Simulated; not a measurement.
# O on Mg(0001): change of the work function

Aim: the work function of Mg(0001) at several coverages of O (fcc site), and the dipole that each adsorbate carries.

Calculated with an electronic-structure code; plane-wave DFT, PBE, built-in PAW.

## 1. Starting point

The cell holds 4 atoms: 4 Mg. Cell: a = 3.210 Å, b = 3.210 Å, c = 25.820 Å, α = 90.0°, β = 90.0°, γ = 60.0°. Vacuum lies along c.

## 2. The clean slab

The bare slab comes first, as the zero from which every change is counted. The two lowest layers are held at bulk places and the upper ones relax. The dipole correction removes the false field that a one-sided slab makes across the periodic vacuum, so each face gets a flat vacuum level of its own.

File input.yaml:

```yaml
crystal:
  lattice:
    - [3.21, 0.0, 0.0]
    - [1.605, 2.7799415461, 0.0]
    - [0.0, 0.0, 25.81956]
  atoms:
    - { symbol: Mg, position: [0.6666666667, 0.6666666667, 0.3485729424] }
    - { symbol: Mg, position: [0.0, 0.0, 0.4495243141] }
    - { symbol: Mg, position: [0.6666666667, 0.6666666667, 0.5504756859] }
    - { symbol: Mg, position: [0.0, 0.0, 0.6514270576] }
kpoints:
  mp_grid: { grid: [12, 12, 1] }
hamiltonian:
  xc: pbe
scf:
  occupations: { method: fermi_dirac, width: 0.1 }
  convergence: { dr2_threshold: 1.0e-08 }
efield:
  axis: 3
  dipole_correction: true
  ramp_position: 0.97
  ramp_width: 0.06
relax:
  f_tol: 0.02
  max_steps: 60
  constraints: [{ sites: [0, 1] }]
output:
  write_potential: true
  write_density: true
  volumetric_format: npy
```

Started as:

```
> dft run input.yaml --threads 2 --pin off --max-ram 3072MiB --backend cpu --events-out ev --progress --plain --runs-dir out
```

Numbers of over 12 decimals in the logs are rounded to 6 here.

The log of the run:

```text
Engine: dft, aarch64-unknown-linux-gnu
Pseudopotentials: kind: paw
Pseudopotential: Mg, paw, valence charge 10, recommended cutoff 420 eV (normal), Mg.paw
Functional definition: PBE
  parameter kappa = 0.804
  parameter beta = 0.066725
  exchange = pbe_x(kappa = kappa, mu = beta*pi^2/3)
  correlation = pbe_c(beta = beta)
Crystal: 4 atoms, lattice volume = 230.404 Å³
Basis set: ecut = 420 eV, 4575 PW (Γ), exchange–correlation on 48×48×360 points (8 copies of the dense FFT grid, shifted against one another)
Bands: 24, of which v1, the nominal top of the filled ones, is band 20 counted from 1 (19 counted from 0)
Symmetry: 6 space group operations
k-points: 19 of 144 (time reversal used)
Non-local potential: Mg, projectors of the file, l = 0: 3, l = 1: 2, l = 2: 1
PAW form: soft (Blöchl's): semilocal exchange-correlation on the pseudo side does not see the compensation charge
PAW one-centre angular grid: Mg, 110 points (default); XC on 64 Gauss nodes
Initial density: superposition of atomic densities (neutral atoms: chi_scale 0, normalization atom), corrected by the library's trained network
Initial wavefunctions: pseudopotential atomic-orbital guess
Functional: x = pbe(κ = 0.804, μ = 0.219515), c = pbe(β = 0.066725)
SCF iter   1: F=—  HF=-7694.613554 eV  |F-HF|=—  |Δ(HF+E_count)|=         —  Δρ=7.47e-4  dr2=5.39e-3  ethr=1.77e-3  p=0.000 e·Å  D=2.46e-14 V/Å  ΔV_dip=-0.00 eV  dr2_dipole=1.19e-8  V_vac-E_F(+/−)=3.79/3.79 eV  ⟨swp⟩=8.1  Hψ=2477  notcnv=0
efield: sawtooth ramp at fractional position 0.9700 (set: `efield.ramp_position`, or a place that a band, a saddle search or an elastic batch's reference lends), width 0.0600; the density the first Hamiltonian is built on has a dipole p = 0.000 e·Å; the dipole correction subtracts the counter field D = 2.46e-14 V/Å, which shifts the + side's vacuum level by -0.00 eV against the − side's; the planar-averaged density in the ramp window peaks in size at 1.5e-5 e/Å³
preconditioner: auto → LDOS  [metal: Δε(μ)=0.163 eV  Ē_g=4.548 eV  σ=0.100 eV  W_gap=0.39  n_scr=16 (ndim 8)  ℏωp=6.9 eV  f_vac=0.528  D(μ)=2.23/eV (n_scr^D=10)  β→1.0]
SCF iter   2: F=—  HF=-7694.613892 eV  |F-HF|=—  |Δ(HF+E_count)|=   3.38e-4  Δρ=2.82e-4  dr2=3.90e-4  ethr=1.35e-5  p=0.000 e·Å  D=1.21e-5 V/Å  ΔV_dip=-0.00 eV  dr2_dipole=1.36e-8  V_vac-E_F(+/−)=3.82/3.82 eV  ⟨swp⟩=2.1  Hψ=706  notcnv=0
SCF iter   3: F=—  HF=-7694.613926 eV  |F-HF|=—  |Δ(HF+E_count)|=   3.33e-5  Δρ=9.30e-5  dr2=4.23e-5  ethr=9.74e-7  p=-0.000 e·Å  D=-5.84e-8 V/Å  ΔV_dip=0.00 eV  dr2_dipole=1.53e-10  V_vac-E_F(+/−)=3.80/3.80 eV  ⟨swp⟩=2.3  Hψ=617  notcnv=0
SCF iter   4: F=—  HF=-7694.613948 eV  |F-HF|=—  |Δ(HF+E_count)|=   2.23e-5  Δρ=2.68e-5  dr2=4.91e-6  ethr=1.06e-7  p=-0.000 e·Å  D=-1.95e-7 V/Å  ΔV_dip=0.00 eV  dr2_dipole=4.52e-11  V_vac-E_F(+/−)=3.79/3.79 eV  ⟨swp⟩=2.0  Hψ=527  notcnv=0
SCF iter   5: F=—  HF=-7694.613928 eV  |F-HF|=—  |Δ(HF+E_count)|=   1.99e-5  Δρ=6.90e-6  dr2=4.91e-7  ethr=1.23e-8  p=-0.000 e·Å  D=-1.86e-7 V/Å  ΔV_dip=0.00 eV  dr2_dipole=4.79e-11  V_vac-E_F(+/−)=3.79/3.79 eV  ⟨swp⟩=2.1  Hψ=509  notcnv=0
SCF iter   6: F=—  HF=-7694.613928 eV  |F-HF|=—  |Δ(HF+E_count)|=   2.89e-7  Δρ=1.60e-6  dr2=2.03e-8  ethr=1.23e-9  p=-0.000 e·Å  D=-9.73e-8 V/Å  ΔV_dip=0.00 eV  dr2_dipole=1.13e-12  V_vac-E_F(+/−)=3.79/3.79 eV  ⟨swp⟩=2.0  Hψ=530  notcnv=0
SCF iter   7: F=-7694.613928 eV  HF=-7694.613928 eV  |F-HF|=7.69e-10  |Δ(HF+E_count)|=   7.80e-9  Δρ=3.80e-7  dr2=3.40e-10  ethr=2.50e-11  p=-0.000 e·Å  D=-8.33e-9 V/Å  ΔV_dip=0.00 eV  dr2_dipole=6.67e-13  V_vac-E_F(+/−)=3.79/3.79 eV  ⟨swp⟩=8.7  Hψ=2644  notcnv=0
SCF 1 converged in 7 iterations: F = -7694.613928 eV  dr2 = 3.40e-10
  greatest PAW one-centre occupation: 1.000 electrons in one spin orbital (limit 2), on the Mg atom at site 2 (counted from 0), in its partial waves of l = 0
relax step   1: F+E_penalty+E_count = -7694.61392834 eV  Δ(F+E_penalty+E_count) = +0.000e0 eV  max|allowed force component| = 4.415e-2 eV/Å  Δτ_max = 0.0000 Å  (7 SCF iters, accepted)
Initial density: handed on by an earlier stage of this run
Initial wavefunctions: those handed on with the density
iter 1 solved again at ethr=7.55e-6 eV; its pass at ethr=3.10e-3 eV (dr2=3.02e-3 eV) is discarded
SCF iter   1: F=—  HF=-7694.614722 eV  |F-HF|=—  |Δ(HF+E_count)|=         —  Δρ=2.19e-4  dr2=9.85e-4  ethr=7.55e-6  p=-0.000 e·Å  D=-2.46e-8 V/Å  ΔV_dip=0.00 eV  dr2_dipole=5.18e-5  V_vac-E_F(+/−)=3.79/3.79 eV  ⟨swp⟩=2.3  Hψ=1585  notcnv=0
efield: sawtooth ramp at fractional position 0.9700 (set: `efield.ramp_position`, or a place that a band, a saddle search or an elastic batch's reference lends), width 0.0600; the density the first Hamiltonian is built on has a dipole p = -0.000 e·Å; the dipole correction subtracts the counter field D = -2.46e-8 V/Å, which shifts the + side's vacuum level by +0.00 eV against the − side's; the planar-averaged density in the ramp window peaks in size at 3.7e-7 e/Å³
preconditioner: auto → LDOS  [metal: Δε(μ)=0.173 eV  Ē_g=4.535 eV  σ=0.100 eV  W_gap=0.41  n_scr=16 (ndim 8)  ℏωp=6.9 eV  f_vac=0.529  D(μ)=2.24/eV (n_scr^D=10)  β→1.0]
SCF iter   2: F=—  HF=-7694.614661 eV  |F-HF|=—  |Δ(HF+E_count)|=   6.12e-5  Δρ=7.35e-5  dr2=3.77e-5  ethr=2.46e-6  p=-0.000 e·Å  D=-6.75e-5 V/Å  ΔV_dip=0.00 eV  dr2_dipole=1.71e-6  V_vac-E_F(+/−)=3.79/3.79 eV  ⟨swp⟩=2.0  Hψ=503  notcnv=0
SCF iter   3: F=—  HF=-7694.614688 eV  |F-HF|=—  |Δ(HF+E_count)|=   2.78e-5  Δρ=2.08e-5  dr2=3.89e-6  ethr=9.43e-8  p=0.000 e·Å  D=9.60e-5 V/Å  ΔV_dip=-0.00 eV  dr2_dipole=1.74e-10  V_vac-E_F(+/−)=3.79/3.79 eV  ⟨swp⟩=2.0  Hψ=776  notcnv=0
SCF iter   4: F=—  HF=-7694.614664 eV  |F-HF|=—  |Δ(HF+E_count)|=   2.43e-5  Δρ=5.71e-6  dr2=4.02e-7  ethr=9.72e-9  p=0.000 e·Å  D=1.11e-4 V/Å  ΔV_dip=-0.00 eV  dr2_dipole=1.72e-8  V_vac-E_F(+/−)=3.79/3.79 eV  ⟨swp⟩=2.0  Hψ=522  notcnv=0
SCF iter   5: F=-7694.614664 eV  HF=-7694.614664 eV  |F-HF|=2.85e-9  |Δ(HF+E_count)|=   3.01e-8  Δρ=1.43e-6  dr2=7.85e-9  ethr=2.50e-11  p=0.000 e·Å  D=1.31e-4 V/Å  ΔV_dip=-0.00 eV  dr2_dipole=1.10e-9  V_vac-E_F(+/−)=3.79/3.79 eV  ⟨swp⟩=7.8  Hψ=2951  notcnv=0
SCF 2 converged in 5 iterations: F = -7694.614664 eV  dr2 = 7.85e-9
  greatest PAW one-centre occupation: 1.000 electrons in one spin orbital (limit 2), on the Mg atom at site 1 (counted from 0), in its partial waves of l = 0
relax step   2: F+E_penalty+E_count = -7694.61466413 eV  Δ(F+E_penalty+E_count) = -7.358e-4 eV  max|allowed force component| = 1.544e-2 eV/Å  Δτ_max = 0.0287 Å  (5 SCF iters, accepted)
NSCF: frozen V_eff on 19 k-points
the band table was solved once a step of the walk had ended and its energy, with any forces and stress, was formed, with the checks that follow a solve (2497 applications of the Hamiltonian). They found nothing against the state; the energy, forces and stress were not computed again (output.eigenvalues in the input reference)
WARN: The output density's exchange-correlation potential varies sharply where the density is thin. Do not read a vacuum level from v_tot or v_xc, or from such a field of the output density. On a cell that repeats whose density bears no net charge and no dipole along the vacuum's axis use v_es (v_loc + v_h of the components); under efield.dipole_correction with no amplitude use v_es + v_field, which holds any externa [...]
SCF converged after 5 iterations
Free energy (F): -7694.614664 eV
Harris-Foulkes:  -7694.614664 eV  (|F-HF|=2.85e-9)
Internal energy: -7694.543245 eV  (E = F + TS)
E sigma→0 (E₀):  -7694.578954 eV
Entropy (-TS):   -0.071420 eV (-17.855 meV/atom)
Fermi energy:    0.029478 eV
Dipole field:    D = 0.000172 V/Å  (p = 0.000219 e·Å, saw-weighted, corrected)
Work function:   Φ+ = 3.7873 eV   Φ− = 3.7918 eV
Levels:          The Fermi level and band energies are counted from a zero that moves with the ramp; work functions are not
--- Per-component energies (eV) ---
  E_band       = -1655.090316
  E_kinetic    = 297.500953
  E_local      = -32041.579430  (includes V_loc(G=0)·N_el)
  E_nonlocal   = 383.077104
  E_hartree    = 14982.417556
  E_xc         = -112.093321
  E_vxc        = -144.525410  (∫ρ·V_xc dr)
  E_paw        = -1170.697246  (= ΣΔE_a)
  E_vpaw       = -114.398191  (= ΣTr[D̂ρ^β])
  E_aug_tail   = -0.000015  (compensation charges beyond the density's cutoff)
  E_efield     = 0.000000  (sawtooth field / dipole correction)
  E_vefield    = -0.000058  (∫n·V_field dr)
  E_ewald      = 9966.831155
  E_smearing   = -0.071420  (= −TS)
  E_closure    = 0.000000  (closes the sum)
  Σ components = -7694.614664   (vs F -7694.614664, Δ=0.00e0)
--- Forces (eV/Å), atoms counted from 1 ---
  atom   1  Mg    -0.00000000     0.00000000    -0.04352532
  atom   2  Mg     0.00000000    -0.00000000     0.03942642
  atom   3  Mg    -0.00000000     0.00000000    -0.01135304
  atom   4  Mg     0.00000000    -0.00000000     0.01543568
  max |Σ_I F_I| component: 1.63e-5 eV/Å
--- Band table (eV; the first three rows and the last of 19) ---
  k-point 0: bands = [... 16 lower, -6.5118, -5.7358, -4.4563, -2.7079, -0.9499, 1.2324, 2.8336, 3.6962]
  k-point 1: bands = [... 16 lower, -6.3761, -5.6010, -4.3227, -2.5750, -0.8237, 1.3598, 2.9633, 3.8279]
  k-point 2: bands = [... 16 lower, -5.9704, -5.1979, -3.9232, -2.1781, -0.4451, 1.7374, 3.3475, 4.2198]
  k-point 18: bands = [... 16 lower, -0.2640, -0.2571, -0.2503, 0.4095, 0.4203, 0.4303, 1.5893, 2.1911]
--- Relaxed structure (2 steps of the walk, 2 accepted, 0 SCFs on fresh bases) ---
  F+E_penalty+E_count = -7694.61466413 eV   max|allowed force component| = 1.544e-2 eV/Å
  atoms:
    - { symbol: Mg, position: [0.666667, 0.666667, 0.348573] }
    - { symbol: Mg, position: [0.0, 0.0, 0.449524] }
    - { symbol: Mg, position: [0.666667, 0.666667, 0.550673] }
    - { symbol: Mg, position: [0, 0, 0.652538] }
```

Wall time 12 s (2 threads of Arm Neoverse N1, shared host); peak memory 0.42 GiB.

The steps of the relaxation:

| step | energy less that of the first step (eV) | largest force component (eV/Å) |
| --- | --- | --- |
| 1 | 0.0000 | 0.0442 |
| 2 | -0.0007 | 0.0154 |

The run keeps the 6 symmetry operations that it works with, so distortions that break them were not tested.

The atoms that moved most (Å):

```csv
atom,dx,dy,dz,length
Mg4,0.000,0.000,0.029,0.029
Mg3,0.000,0.000,0.005,0.005
```

This step gave:

```
energy at zero smearing   : -7694.5790 eV
work function, upper face : 3.787 eV
dipole along the normal   : 2.19e-4 e·Å
```

Running mean over 2.60652 Å of the planar mean; the ramp of the sawtooth is left out. Table of electron's electrostatic potential energy less the Fermi level by z:

```
z (Å)  electron's electrostatic potential energy less the Fermi level (eV)
    4                                                                 3.79
    5                                                                 3.78
    6                                                                 3.64
    7                                                                 2.60
    8                                                                -2.09
    9                                                                -4.02
   10                                                                -4.04
   11                                                                -4.01
   12                                                                -3.99
   13                                                                -3.98
   14                                                                -4.00
   15                                                                -3.95
   16                                                                -3.97
   17                                                                -3.95
   18                                                                -1.31
   19                                                                 2.90
   20                                                                 3.68
   21                                                                 3.78
   22                                                                 3.79
```

The relaxation took 2 steps and lowered the energy by 7.4e-4 eV; the largest force on the free atoms ends at 0.015 eV/Å.

The work function of the upper face is 3.79 eV.

(Part 1 of 3 ends here.)

[Logs are printed without paths, hosts, clocks, repeated set-up lines and the standing remarks that a program may print on its own settings, such as how far it seeks lower states.]

[Hosts, paths, dates, database ids (printed as entryN), source tags and the programs' standing remarks are cut or masked in the printed files.]

[Maps of the electrostatic potential energy from the program leave out the sawtooth potential of an applied field or a dipole correction, so their vacuum need not be flat; planar profiles and work functions include it.]
